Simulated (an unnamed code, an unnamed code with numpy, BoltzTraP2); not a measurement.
# GeCl2 (invented, started as fluorite): band edges, effective masses and transport, part 4 of 4

Aim: where do the bands of GeCl2 (invented, started as fluorite) have their extrema, how heavy are electrons and holes, and what Seebeck coefficient follows?

unnamed code; DFT LDA, scalar-relativistic, plane waves, PAW.

So far, hole density-of-states mass at 300 K (m_e): step 10 (Boltzmann transport at constant relaxation time) 2.72.

## 11. BoltzTraP2

BoltzTraP2 reads the same dense bands, as an independent check.

This step: DFT LDA, scalar-relativistic, plane waves, PAW; rigid bands, constant relaxation time (BoltzTraP2 26.3.1).

The run is started by

```
$ btp2 -vv -n 2 interpolate -m 5 -e -0.11 -E 0.11 boltztrap.boltztrap
$ btp2 -vv -n 2 integrate interpolation.bt2 200:900:200
```

Numbers of over 12 decimals in the logs are rounded to 6 here.

What it wrote:

```text
[... loader messages cut ...]
INFO    │ successfully loaded a VASP calculation
INFO    │ Fermi energy: 0.212358
INFO    │ Number of independent second-order linear response tensors: 1
INFO    │ Nvalence (before BANDANA) = 28.0
INFO    │ BANDANA output
INFO    │ 10 0.055430 0.122070 True
INFO    │ 11 0.079322 0.144433 True
INFO    │ 12 0.083906 0.149725 True
INFO    │ 13 0.108858 0.170741 True
INFO    │ 14 0.253975 0.332577 True
INFO    │ 15 0.264495 0.366902 True
INFO    │ 16 0.264495 0.366902 True
INFO    │ Nvalence (after BANDANA chops off low and high lying bands) = 8.0
INFO    │ there are 145 irreducible k points in the input
INFO    │ 725 irreducible k points have been requested
INFO    │ 48 unique rotations
INFO    │ 34800 total k points in the sphere
INFO    │ 894 irreducible k points have been generated
INFO    │ the interpolation took 0.219 s
INFO    │ about to save the results to <dir>
INFO    │ saving the results took 0.0598 s
INFO    │ successfully loaded a BT2 calculation
INFO    │ Fermi energy: 0.212358
INFO    │ sucessfully loaded interpolation.bt2
INFO    │ rebuilding the bands took 0.745 s
INFO    │ computing the DOS took 0.409 s
INFO    │ smoothing the DOS took 0.00111 s
INFO    │ Temperatures: [200. 400. 600. 800.]
INFO    │ Fermi level from DFT: 0.212358
INFO    │ Refined Fermi level: 0.212056
INFO    │ Intrinsic chemical potential for each T: [0.21205616 0.21205616 0.21205616 0.21205616]
INFO    │ Chemical potentials: [0.07867233 0.07898878 0.07930523 0.07962168 0.07993813 0.08025458
INFO    │  ...
INFO    │ computing the FD moments took 0.462 s
INFO    │ trace output file: interpolation.trace
INFO    │ conductivity/seebeck output file: interpolation.condtens
INFO    │ Hall coefficient output file: interpolation.halltens
INFO    │ JSON output file: interpolation.btj
```

The job ended after 7 s (2 threads of Arm Neoverse V1, shared host; peak memory 0.39 GiB; 7.7 s of CPU time).

Resolved: 1.6 or more steps of the interpolation mesh to the thermal or Fermi wavevector, and some 400 points in the thermal shell; interpolated between the rows of .condtens and .halltens to the stated doping; x, y and z agree. Transport, by row, the first 40 of 48 rows:

```
T (K)  doping (cm^-3, + holes)  mu - E_VBM (eV)  S x (uV/K)  sigma/tau x (1/(Ω m s))  kappa_e/tau x (W/(m K s))  R_H xyz, B along z (cm³/C)  resolved by the mesh
  200                 -1.00e21            2.464       -28.5                  5.69e19                    2.81e14                    -0.00584                    no
  200                 -3.00e20            2.354       -74.7                  1.85e19                    8.20e13                     -0.0191                    no
  200                 -1.00e20            2.299      -117.5                  6.59e18                    2.82e13                     -0.0588                    no
  200                 -3.00e19            2.262      -199.4                  2.03e18                    8.27e12                        -0.2                    no
  200                 -1.00e19            2.238      -284.7                  6.91e17                    2.69e12                      -0.595                    no
  200                 -1.00e18            2.196      -480.1                  6.96e16                    2.61e11                       -5.95                    no
  200                  1.00e18           0.0703       566.4                  2.67e16                    1.00e11                        6.13                   yes
  200                  1.00e19           0.0297       369.3                  2.67e17                    1.01e12                       0.613                   yes
  200                  3.00e19           0.0088       277.5                  7.97e17                    3.06e12                       0.205                   yes
  200                  1.00e20          -0.0188       183.3                  2.63e18                    1.06e13                      0.0615                    no
  200                  3.00e20          -0.0556         112                  7.73e18                    3.33e13                      0.0204                    no
  200                  1.00e21          -0.1283        54.3                  2.52e19                    1.14e14                     0.00603                   yes
  400                 -1.00e21            2.459       -67.9                  5.68e19                    5.05e14                    -0.00573                    no
  400                 -3.00e20            2.343      -130.4                  1.80e19                    1.53e14                     -0.0193                    no
  400                 -1.00e20            2.278        -202                  6.24e18                    5.15e13                     -0.0587                   yes
  400                 -3.00e19            2.226        -295                  1.91e18                    1.54e13                      -0.197                   yes
  400                 -1.00e19            2.185      -386.4                  6.42e17                    5.11e12                      -0.591                   yes
  400                 -1.00e18            2.104      -583.2                  6.44e16                    5.09e11                       -5.92                   yes
  400                  1.00e18           0.1778       660.2                  2.58e16                    1.91e11                         6.1                   yes
  400                  1.00e19           0.0978       462.3                  2.58e17                    1.92e12                        0.61                   yes
  400                  3.00e19           0.0585       368.7                  7.73e17                    5.77e12                       0.203                   yes
  400                  1.00e20           0.0124       268.4                  2.57e18                    1.94e13                      0.0609                   yes
  400                  3.00e20          -0.0384       182.6                  7.62e18                    5.97e13                      0.0202                   yes
  400                  1.00e21          -0.1209       102.4                  2.47e19                    2.10e14                     0.00604                   yes
  600                 -1.00e21             2.45       -97.5                  5.55e19                    6.99e14                    -0.00575                   yes
  600                 -3.00e20            2.324      -173.6                  1.76e19                    2.10e14                     -0.0193                    no
  600                 -1.00e20            2.246      -255.6                  6.03e18                    7.05e13                     -0.0583                   yes
  600                 -3.00e19            2.175      -353.8                  1.83e18                    2.12e13                      -0.195                   yes
  600                 -1.00e19            2.116      -446.8                  6.12e17                    7.07e12                      -0.586                   yes
  600                 -1.00e18            1.996      -644.4                  6.13e16                    7.05e11                       -5.87                   yes
  600                  1.00e18           0.2997       715.5                  2.51e16                    2.83e11                        6.07                   yes
  600                  1.00e19           0.1802       517.4                  2.51e17                    2.85e12                       0.607                   yes
  600                  3.00e19           0.1223       423.3                  7.51e17                    8.56e12                       0.202                   yes
  600                  1.00e20           0.0564       321.4                  2.50e18                    2.87e13                      0.0606                   yes
  600                  3.00e20          -0.0107       231.8                  7.42e18                    8.77e13                      0.0202                   yes
  600                  1.00e21          -0.1064       144.2                  2.40e19                    3.07e14                     0.00601                   yes
  800                 -1.00e21            2.437      -123.4                  5.42e19                    8.74e14                    -0.00576                   yes
  800                 -3.00e20            2.298      -207.2                  1.72e19                    2.62e14                     -0.0193                   yes
  800                 -1.00e20            2.204      -293.9                  5.83e18                    8.75e13                     -0.0582                   yes
  800                 -3.00e19            2.115      -394.5                  1.76e18                    2.63e13                      -0.194                   yes
```

Where its mesh resolves the carriers it lies within 1 µV/K of the own sums, in the mean over directions.

## 12. Transport again, with the gap or the interpolation changed

Another number of star functions tests whether the interpolation has settled.

This step: DFT LDA, scalar-relativistic, plane waves, PAW (unnamed code with numpy post-processing).

This step gave:

```yaml
hole_density_of_states_mass_at_300_k: 2.71 m_e, all valleys
electron_density_of_states_mass_at_300_k: 1.64 m_e, all valleys; rough where light
```

Mean of the diagonal. Table of Seebeck coefficient by n-type doping:

```
n-type doping (cm^-3)  300 K (μV/K)  600 K (μV/K)  900 K (μV/K)
               1.0e17          -739          -843          -901
               1.0e18          -540          -644          -703
               3.0e18          -446          -550          -608
               1.0e19          -344          -447          -505
               3.0e19          -254          -354          -411
               1.0e20          -165          -255          -310
               3.0e20          -103          -174          -221
               1.0e21         -52.4         -97.5          -135
```

Mean of the diagonal. The Seebeck coefficient by p-type doping:

```
p-type doping (cm^-3)  300 K (μV/K)  600 K (μV/K)  900 K (μV/K)
               1.0e17           820           914           975
               1.0e18           622           716           776
               3.0e18           527           621           682
               1.0e19           424           517           578
               3.0e19           331           423           484
               1.0e20           232           321           381
               3.0e20           151           232           290
               1.0e21          79.9           144           197
```

Settings: bands on 16×16×16 points, 2154 star functions (12 a point), sums on 120×120×120; no shift of the gap.

For p-type 1e18 cm⁻³ at 900 K the Seebeck coefficient goes from 776 to 776 µV/K.

## 13. Another input tried, k-mesh 8×8×8

In this try the input is made faulty on purpose, to show what that does.

An input tried on the way.

This step: DFT LDA, scalar-relativistic, plane waves, PAW (unnamed code).

Input file input.yaml:

```yaml
crystal:
  lattice:
    - [0.0, 3.2066287113, 3.2066287113]
    - [3.2066287113, 0.0, 3.2066287113]
    - [3.2066287113, 3.2066287113, 0.0]
  atoms:
    - { symbol: Ge, position: [0.0, 0.0, 0.0] }
    - { symbol: Cl, position: [0.25, 0.25, 0.25] }
    - { symbol: Cl, position: [0.75, 0.75, 0.75] }
kpoints:
  mp_grid: { grid: [8, 8, 8] }
hamiltonian:
  xc: lda
scf:
  occupations: { method: fermi_dirac, width: 0.05, conduction_electrons: -0.2 }
output:
  forces: true
  stress: true
  eigenvalues: true
```

The run is started by

```
$ dft run input.yaml --threads 2 --pin off --max-ram 5120MiB --backend cpu --events-out ev --progress --plain --runs-dir out
```

What it wrote:

```text
Error: invalid value for `scf.occupations.conduction_electrons`: must be finite and ≥ 0.01; got -0.2
```

The job ended after 0.01 s (2 threads; peak memory 0.4 GiB).

The input was rejected at the start.

The program's message: “Error: invalid value for `scf.occupations.conduction_electrons`: must be finite and ≥ 0.01; got -0.2”

The fault put into the input: a negative number of excited electrons.

## 14. A request that does not fit, k-mesh 8×8×8

In this try the input is made faulty on purpose, to show what that does.

Edit input.yaml of step 13 so:

```diff
@@ -14,3 +14,3 @@
 scf:
-  occupations: { method: fermi_dirac, width: 0.05, conduction_electrons: -0.2 }
+  occupations: { method: fixed }
 output:
@@ -19 +19,2 @@
   eigenvalues: true
+  boltztrap: { nscf_kmesh: { kspacing: 0.1 } }
```

What it wrote:

```text
Error: YAML parse error: error: line 20 column 28: expected sequence start
  --> <input>:20:28
   |
18 |   stress: true
19 |   eigenvalues: true
20 |   boltztrap: { nscf_kmesh: { kspacing: 0.1 } }
   |                            ^ expected sequence start
```

Wall time 0.01 s (2 threads); peak memory 0.4 GiB.

The program refused the input before any cycle.

The program's message: “Error: YAML parse error: error: line 20 column 28: expected sequence start
  --> <input>:20:28
   |
18 |   stress: true
19 |   eigenvalues: true
20 |   boltztrap: { nscf_kmesh: { kspacing: 0.1 } } …”

The fault put into the input: a spacing typed where the band mesh wants three integers.

## 15. Summary of results

```
gap                                                      : 2.255 eV, indirect
valence-band maximum                                     : L
conduction-band minimum                                  : Γ–X at 0.43
electron masses (mₑ)                                     : 0.334, 0.334, 0.935
electron valleys                                         : 6
hole masses (mₑ)                                         : 0.898, 0.898, 1.47
hole valleys                                             : 4
Seebeck coefficient at 300 K, n-type 1e19 cm⁻³ (x, y, z) : -344, -344, -344 µV/K
Seebeck coefficient at 300 K, p-type 1e19 cm⁻³ (x, y, z) : 424, 424, 424 µV/K
```

In words: GeCl2 (invented, started as fluorite) has an indirect gap of 2.26 eV at this level, from L to Γ–X at 0.43, with conductivity masses of 0.43 mₑ (from the curvature) for electrons and 1.0 mₑ for holes. The conduction valley is anisotropic: its heaviest mass is 2.8 times its lightest. At 1e20 cm⁻³ and 300 K the power factor over τ is larger for electrons, by a factor of 1.2; equal relaxation times are assumed, which favours heavy bands. BoltzTraP2 and the finer own interpolation differ by 0 µV/K in the median over 11 shared points, 0 at most. Between 1e17 and 1e18 cm⁻³ the Seebeck coefficient of holes falls by 198 µV/K, the (k/e) ln 10 = 198 µV/K a decade of a non-degenerate gas. Semilocal functionals usually give gaps that are too small, and light masses that are too light along with them. Spin–orbit coupling is left out, which can shift and split bands of the heavier elements. The structure was built on a prototype and is not known to exist; its stability against other structures was not tested. A zone-centre mode is imaginary: this structure is unstable and would distort.

[Launcher and loader lines and one remark on files are left out of these logs.]

[Logs are printed without paths, hosts, clocks, repeated set-up lines and the standing remarks that a program may print on its own settings, such as how far it seeks lower states.]

[Hosts, paths, dates, database ids (printed as entryN), source tags and the programs' standing remarks are cut or masked in the printed files.]
